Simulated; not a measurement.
# Be(10-15) slab (170 atoms): cheaper and dearer calculations compared

Aim: see how far forces and energy of Be(10-15) slab (170 atoms) move when the settings change, and what each change costs. A setting counts as converged where the r.m.s. difference of forces stays under 1 % of the r.m.s. force.

Method: Kohn-Sham DFT, PBE, PAW (set soft_2), plane waves.

Report form: the programs' logs are mostly left out.

## Step 1: Set-up

The cell holds 170 atoms: 170 Be. Cell: a = 11.430 Å, b = 10.589 Å, c = 25.345 Å, α = 90.0°, β = 90.0°, γ = 96.2°. It derives from Be (hcp). Hcp Be (a = 2.286 Å, c = 3.584 Å), (10-15) slab of 17 repeat layers, 5 x 1 surface cells, 14 Å of vacuum; every coordinate displaced by a Gaussian of 0.09 Å. Vacuum lies along c.

## Step 2: Plane-wave single point

This run is the reference for what follows, at a cutoff of 420 eV.

input.yaml reads:

```yaml
crystal:
  lattice:
    - [11.43, 0.0, 0.0]
    - [-1.143, 10.52752, 0.0]
    - [0.0, 0.0, 25.34537]
  atoms:
    - { symbol: Be, position: [0.60174, 0.01221, 0.27645] }
    - { symbol: Be, position: [0.73208, 0.36512, 0.29858] }
    - { symbol: Be, position: [0.0945, 0.8248, 0.30134] }
    - { symbol: Be, position: [0.6231, 0.17678, 0.32734] }
    - { symbol: Be, position: [0.97599, 0.66569, 0.32452] }
    - { symbol: Be, position: [0.09141, 0.00458, 0.35334] }
    - { symbol: Be, position: [0.84354, 0.47692, 0.35928] }
    - { symbol: Be, position: [0.98561, 0.83354, 0.37952] }
    - { symbol: Be, position: [0.73362, 0.28295, 0.38592] }
    - { symbol: Be, position: [0.8619, 0.64908, 0.4027] }
    - { symbol: Be, position: [0.62259, 0.10875, 0.40924] }
    - { symbol: Be, position: [0.74544, 0.48532, 0.42864] }
    - { symbol: Be, position: [0.10421, 0.93568, 0.43705] }
    - { symbol: Be, position: [0.63779, 0.29812, 0.45488] }
    - { symbol: Be, position: [0.97023, 0.74843, 0.4615] }
    - { symbol: Be, position: [0.49758, 0.10631, 0.49226] }
    - { symbol: Be, position: [0.86022, 0.56962, 0.48645] }
    - { symbol: Be, position: [0.99739, 0.92564, 0.51021] }
    - { symbol: Be, position: [0.7353, 0.39598, 0.51623] }
    - { symbol: Be, position: [0.87643, 0.76336, 0.5409] }
    - { symbol: Be, position: [0.62176, 0.23507, 0.54769] }
    - { symbol: Be, position: [0.75406, 0.58985, 0.56385] }
    - { symbol: Be, position: [0.49689, 0.05219, 0.56798] }
    - { symbol: Be, position: [0.83428, 0.40414, 0.59466] }
    - { symbol: Be, position: [0.99512, 0.87282, 0.59868] }
    - { symbol: Be, position: [0.74172, 0.24405, 0.61581] }
    - { symbol: Be, position: [0.87253, 0.70129, 0.62158] }
    - { symbol: Be, position: [0.6011, 0.06029, 0.64613] }
    - { symbol: Be, position: [0.74359, 0.52186, 0.65297] }
    - { symbol: Be, position: [0.09504, 0.86593, 0.67054] }
    - { symbol: Be, position: [0.65405, 0.34251, 0.6746] }
    - { symbol: Be, position: [0.96341, 0.69742, 0.70255] }
    [... 132 atom lines left out ...]
    - { symbol: Be, position: [0.56453, 0.52638, 0.65017] }
    - { symbol: Be, position: [0.89637, 0.86645, 0.66574] }
    - { symbol: Be, position: [0.43847, 0.33608, 0.67739] }
    - { symbol: Be, position: [0.76596, 0.69245, 0.69793] }
    - { symbol: Be, position: [0.31165, 0.1633, 0.7015] }
    - { symbol: Be, position: [0.65243, 0.51855, 0.72698] }
kpoints:
  mp_grid: { grid: [2, 2, 1] }
hamiltonian:
  xc: pbe
scf:
  occupations: { method: fermi_dirac, width: 0.1 }
output:
  forces: true
  populations: true
  dos:
    method: { smearing: { sigma: 0.08 } }
    de: 0.1
    projected: { site_lists: { Be: [Be] } }
  eigenvalues: true
  write_density: true
  write_potential: true
  volumetric_format: npy
```

Launch:

```console
dft run input.yaml --threads 4 --pin off --max-ram 8192MiB --backend cpu --events-out ev --progress --plain --runs-dir out
```

Elapsed: 3.5 min, on 4 threads of Intel Xeon Platinum 8259CL at 2.50GHz (Skylake/Cascade Lake), shared host; peak memory 7.6 GiB.

The program notes that it cut back its work space to fit the memory limit.

Read from the output:

```yaml
free_energy: -15718.2379 eV
free_energy_per_atom: -92.4602 eV/atom
scf_cycles: 9
r_m_s_force_component: 0.798 eV/Å
longest_force: 3.525 eV/Å
fermi_energy: 0.9029 eV
levels_partly_filled_by_over_2_per_cent: 56
potential_in_mid_vacuum_over_the_fermi_level: 4.702 eV
potential_4p5_a_over_the_upper_face: 4.7 eV
potential_4p5_a_under_the_lower_face: 4.703 eV
spilling_of_the_projection: 0.3602
```

The r.m.s. force component of 0.80 eV/Å sets the scale for the differences below.

## Step 3: Accuracy high

The program's preset is set to high. The cutoff stays at 420 eV, so this doesn't test the plane-wave basis.

input.yaml, the sections that differ from step 2:

```yaml
output:
  forces: true
  populations: true
  dos:
    method: { smearing: { sigma: 0.1 } }
    de: 0.1
    projected: { site_lists: { Be: [Be] } }
  eigenvalues: true
accuracy: high
# crystal, kpoints, hamiltonian, scf: as in step 2
```

Run time: 3.5 min. Hardware: 4 threads; peak memory 7.6 GiB.

Forces differ from the reference by 0.003 meV/Å r.m.s., 3.0e-4 % of their size.

## Step 4: Functional r2SCAN (500 eV)

The meta-GGA r2SCAN uses the kinetic energy density as well as the density and its gradient. Besides, the cutoff goes from 420 to 500 eV.

This step: Kohn-Sham DFT, r2SCAN, PAW (set soft_2), plane waves.

input.yaml, as its differences from that of step 3:

```diff
@@ -10,3 +10,3 @@
 hamiltonian:
-  xc: pbe
+  xc: r2scan
 scf:
@@ -21,2 +21 @@
   eigenvalues: true
-accuracy: high
```

Elapsed: 6.2 min, on 4 threads; peak memory 7.3 GiB.

Forces differ from the reference by 48 meV/Å r.m.s., 6.0 % of their size. It took 6.2 min and 9 cycles; the reference's time can't be set against it, since the two runs asked for unlike analyses.

## Step 5: Dispersion D3(BJ)

Semilocal functionals miss long-range dispersion, so a term for it is added. Such a term doesn't depend on the density, so the levels stay.

This step: Kohn-Sham DFT, PBE+D3(BJ), PAW (set soft_2), plane waves.

input.yaml, as its differences from that of step 4:

```diff
@@ -10,3 +10,4 @@
 hamiltonian:
-  xc: r2scan
+  xc: pbe
+  dispersion: d3bj
 scf:
@@ -17,3 +18,3 @@
   dos:
-    method: { smearing: { sigma: 0.1 } }
+    method: { smearing: { sigma: 0.08 } }
     de: 0.1
```

Wall time 3.3 min (4 threads); peak memory 7.6 GiB; 12 min of CPU time.

Forces differ from the reference by 41 meV/Å r.m.s., 5.1 % of their size.

## Step 6: Functional revPBE

This functional strengthens the gradient correction of exchange, which tends to weaken binding against PBE.

This step: Kohn-Sham DFT, revPBE, PAW (set soft_2), plane waves.

input.yaml, as its differences from that of step 5:

```diff
@@ -10,4 +10,3 @@
 hamiltonian:
-  xc: pbe
-  dispersion: d3bj
+  xc: revpbe
 scf:
@@ -18,3 +17,3 @@
   dos:
-    method: { smearing: { sigma: 0.08 } }
+    method: { smearing: { sigma: 0.15 } }
     de: 0.1
```

Run time: 3.3 min. Hardware: 4 threads; peak memory 7.6 GiB.

Forces differ from the reference by 32 meV/Å r.m.s., 4.0 % of their size.

## Step 7: The ladder side by side

Each row is set against the plane-wave reference (Kohn-Sham DFT, PBE, PAW (set soft_2), plane waves; r.m.s. force component 0.798 eV/Å). Energies are set beside the reference only for runs with its functional, potentials and electron count. Times are for 4 threads of Intel Xeon Platinum 8259CL at 2.50GHz (Skylake/Cascade Lake), shared host. The reference's time includes grids, which some other runs skip.

```csv
run,"Δ force, r.m.s. (meV/Å)",share of r.m.s. force (%),Δ energy (meV/atom),cycles,time,host memory (GiB)
reference,-,-,-,9,3.5 min,7.6
accuracy high,0.003,3.0e-4,0,9,3.5 min,7.6
functional r2SCAN (500 eV),47.7,5.98,-,9,6.2 min,7.3
dispersion D3(BJ),40.8,5.11,-,9,3.3 min,7.6
functional revPBE,31.9,4.00,-,9,3.3 min,7.6
```

## Step 8: What the reference run shows

The comparisons rest on this run, so its electronic structure is set out here.

Neighbours are counted within 2.77 Å (Be-Be).

Length of the force by element and coordination:

```csv
element,coordination,atoms,mean length of the force (eV/Å),spread,least,most
Be,all,170,1.25,0.582,0.306,3.53
Be,7,20,1.02,0.280,0.326,1.46
Be,9,20,1.01,0.335,0.452,1.83
Be,10,10,1.22,0.557,0.334,2.14
Be,11,10,1.27,0.845,0.473,3.53
Be,12,108,1.31,0.572,0.306,2.97
Be,13,2,2.77,0.691,2.08,3.46
```

States in the cell by windows of 1 eV, zero at the Fermi level; the larger projections on atomic orbitals stand beside the total:

```csv
from (eV),to (eV),total,Be s
-12,-11,0.0,0.0
-11,-10,5.1,5.1
-10,-9,14.3,14.0
-9,-8,20.6,19.9
-8,-7,23.9,22.6
-7,-6,31.2,28.2
-6,-5,35.0,29.3
-5,-4,40.1,28.3
-4,-3,40.4,23.3
-3,-2,48.0,20.6
-2,-1,46.9,16.1
-1,0,34.3,10.0
0,1,30.4,9.1
1,2,29.2,8.9
2,3,54.3,17.0
3,4,52.9,11.8
4,5,56.0,9.9
```

The curve was stored every 0.100 eV, coarse against its broadening of 0.08 eV, so these counts are rough.

The levels nearest the highest filled one (over half full), pooled over k-points and spins:

```csv
level less the highest filled one (eV),occupation
-0.0528,1.26
-0.0519,1.25
-0.0233,1.12
-0.0157,1.08
-0.0051,1.03
0,1.00
0.0039,0.982
0.0308,0.848
0.0354,0.826
0.0528,0.743
0.073,0.652
0.115,0.484
```

Planar average of the electrostatic potential energy along the normal, with the Fermi level as zero, after a running mean with a triangular window 4 Å wide at its base:

```csv
height (Å),potential energy (eV)
0.0,4.70
0.7,4.70
1.4,4.70
2.1,4.70
2.8,4.70
3.7,4.69
4.4,4.60
5.1,4.18
5.8,2.92
6.5,0.61
7.2,-2.26
7.9,-4.73
8.6,-6.20
9.3,-6.79
10.1,-6.91
10.8,-6.89
11.5,-6.88
12.3,-6.90
13.0,-6.95
13.7,-6.96
14.4,-6.92
15.1,-6.82
15.9,-6.62
16.6,-6.19
17.3,-4.99
18.0,-2.81
18.7,-0.01
19.4,2.44
20.1,3.94
20.8,4.53
21.5,4.67
22.4,4.70
23.1,4.70
23.8,4.70
24.5,4.70
25.2,4.70
```

Electrostatic potential energy in the ca plane at fractional y = 0.048, with atoms of Be within 0.2 Å of it. With pseudopotentials it is smooth inside the atoms' cores, unlike the true potential.

Values in eV, 13 rows by 16 columns, each cell a mean:
```
 -2  -5  -2   1  -2  -2  -8 -15  -9 -13   4   5   5   6   6   6
 -1  -3  -1   0  -4  -4 -10 -17  -2  -2   4   5   5   6   6   6
-10   1  -4  -3   0  -1  -1  -2 -17 -21   4   5   5   6   6   6
  0 -10  -3   0  -6  -6 -15 -22  -4  -5   3   4   5   5   6   6
 -4  -4  -5  -6   0   0  -4  -8  -9 -13   3   5   5   6   6   6
 -4  -3  -4  -3   1  -1  -3  -6 -12 -17   4   5   5   6   6   6
  2 -11  -5   1  -3 -10 -16 -23  -4  -5   4   5   5   6   6   6
 -3   0  -2  -1   0  -2  -4  -6 -16 -21   3   5   5   6   6   6
 -1 -11  -6  -1  -7  -5 -16 -22  -2  -2   3   4   5   6   6   6
  1 -11  -6  -2  -4  -3  -4  -7  -9  -9   3   4   5   6   6   6
  0  -1  -3  -5  -1  -1  -2  -3 -15 -16   4   5   5   6   6   6
  1 -18  -4   0  -6  -3 -17 -22   0   0   3   5   6   6   6   6
 -4  -5  -4   0   1   1  -3  -5 -11 -17   3   5   6   6   6   6
```
Columns run along c (16.0 Å, from fractional 0.30 to 0.93 of the cell; values clipped at the 3rd and 97th percentile), rows up along a (11.4 Å). Atoms in or near the plane, at fractional coordinates: Be at (0.57, 0.50), Be at (0.65, 0.60), Be at (0.57, 0.71), Be at (0.64, 0.79), Be at (0.57, 0.91), Be at (0.65, 0.00), Be at (0.57, 0.10), Be at (0.64, 0.21), Be at (0.57, 0.33), Be at (0.65, 0.42).

Valence density in the ca plane at fractional y = 0.048, with atoms of Be within 0.2 Å of it. It is the smooth field of the valence electrons, not physical close to the nuclei.

Ten even steps from '0' (0.00 e/Å³) to '9' (0.37 e/Å³), each cell a mean:
```
77788876544445555666776654543210000000000000
66667766555566666654566666542110000000000000
66666666666677777654566665532110000000000000
67666666666667776666666655542110000000000000
67766666655566766667766533543210000000000000
77766676666667777766777655653210000000000000
66666677776676777753566677754210000000000000
66666788777666666654566677754210000000000000
66677887776555444556666656654210000000000000
66677787665544444556666633553210000000000000
56667777665555566666666766653210000000000000
55555666655566778753567777653210000000000000
55556666555556788875677777653210000000000000
65566666555556778999987643553210000000000000
66666777666667778899987644553210000000000000
66666788887888888864576666543210000000000000
55665688888888887753566666543210000000000000
55667788777777776655666666653210000000000000
55667777666667665555566534553210000000000000
55567777777777766555666645553210000000000000
45566677778877776654566666543210000000000000
55666777777776666642465556543210000000000000
66788987655555555666665555653210000000000000
67899986544444445567766533553210000000000000
```
Columns run along c (16.0 Å, from fractional 0.30 to 0.93 of the cell), rows up along a (11.4 Å). Atoms in or near the plane, at fractional coordinates: Be at (0.57, 0.50), Be at (0.65, 0.60), Be at (0.57, 0.71), Be at (0.64, 0.79), Be at (0.57, 0.91), Be at (0.65, 0.00), Be at (0.57, 0.10), Be at (0.64, 0.21), Be at (0.57, 0.33), Be at (0.65, 0.42).

The potential stands 4.70 eV above the Fermi level over the upper face and 4.70 eV under the lower one, a reading of the work function, with no dipole correction.

## Step 9: Distances and neighbours

These statistics describe the geometry on which the runs were made.

Normalised to the volume that the atoms fill. Pair distribution function in bins of 0.2 Å:

```csv
r (Å),total
1.80,0.04
2.00,1.00
2.20,4.33
2.40,2.60
2.60,0.25
2.80,0.02
3.00,0.48
3.20,1.04
3.40,0.47
3.60,0.41
3.80,1.41
4.00,2.19
4.20,1.43
4.40,0.87
4.60,0.56
4.80,0.28
5.00,0.76
5.20,1.03
5.40,0.97
5.60,0.87
5.80,1.14
6.00,1.54
6.20,0.83
6.40,0.41
6.60,0.27
6.80,0.64
7.00,1.29
7.20,1.14
```

Bonds by pair of elements; cutoffs follow the first minimum of g(r), held within bounds set by covalent radii, and pairs that aren't listed don't count as bonded:

```csv
pair A-B,cutoff (Å),bonds,mean length (Å),spread (Å),shortest (Å),B about A,A about B
Be-Be,2.77,926,2.27,0.134,1.86,10.9,10.9
```

How many atoms have how many bonded neighbours:

```csv
element,mean,7,9,10,11,12,13
Be,10.9,20,20,10,10,108,2
```

The first maximum of g(r) stands at about 2.23 Å. By these cutoffs 64 % of Be atoms have 12 bonded neighbours.

The surroundings of Be62, which has 11 bonded neighbours where the commonest count for Be is 12, nearest first, numbered as they follow in the input and with coordinates relative to it.

```csv
atom,x,y,z,distance (Å),bonds,Fx,Fy,Fz (eV/Å)
Be62,0.00,0.00,0.00,0.00,11,0.84,0.62,0.31
Be132,-1.18,-1.63,0.76,2.16,9,1.00,-0.61,-0.09
Be57,-0.97,0.15,-1.94,2.18,12,-0.55,-0.02,-0.03
Be161,0.05,-1.76,-1.32,2.20,12,0.22,-0.02,0.60
Be28,-2.22,0.19,0.05,2.23,11,0.54,-0.02,-0.03
Be67,-1.05,1.29,1.51,2.25,7,0.52,0.32,-0.74
Be91,1.32,0.21,-1.91,2.33,12,-0.30,-0.62,0.05
Be96,2.33,0.19,0.06,2.34,11,0.17,-0.88,0.04
Be166,1.37,-1.85,0.55,2.37,9,-0.92,0.46,1.08
Be26,-0.83,2.12,-0.72,2.39,12,-1.43,-1.54,0.31
Be60,1.22,2.00,-0.70,2.45,12,0.62,0.19,0.05
Be101,1.29,1.57,1.55,2.56,7,0.07,-0.63,-0.81
```

The column of bonds counts only the pairs Be-Be within 2.77 Å; other neighbours, such as metal atoms beside each other in a compound, aren't counted, and periodic images can show an atom twice.

## Step 10: Results

| Item | Value |
| --- | --- |
| free energy per atom | -92.4602 eV/atom |
| r.m.s. force component | 0.798 eV/Å |
| potential in mid-vacuum, over the Fermi level | 4.702 eV |
| wall time of the 5 DFT runs | 20 min |

Tightening the reference moves its forces by 3.0e-4 % with the preset high at the same cutoff, within the tolerance. No finished run tests a higher cutoff or a denser k-mesh on its own, so convergence there is open, and in a cell without a clear gap sampling can be the largest error. Among the changes of functional, dispersion, potentials or spin set against this reference, functional r2SCAN (500 eV) moves the forces most, by 48 meV/Å r.m.s. (6.0 %).

56 levels are partly filled, by over 2 % (on the run's k-points), as in a metal. The potential stands 4.70 eV above the Fermi level over the upper face and 4.70 eV under the lower one, a reading of the work function, with no dipole correction. With the cutoffs above, 64 % of Be atoms have 12 bonded neighbours.

Caveats: The geometry was built by rule, was displaced at random and isn't relaxed at this level: its force components are 0.80 eV/Å r.m.s.

[Logs are printed without paths, hosts, clocks, repeated set-up lines and the standing remarks that a program may print on its own settings, such as how far it seeks lower states.]

[Hosts, paths, dates, database ids (printed as entryN), source tags and the programs' standing remarks are cut or masked in the printed files.]
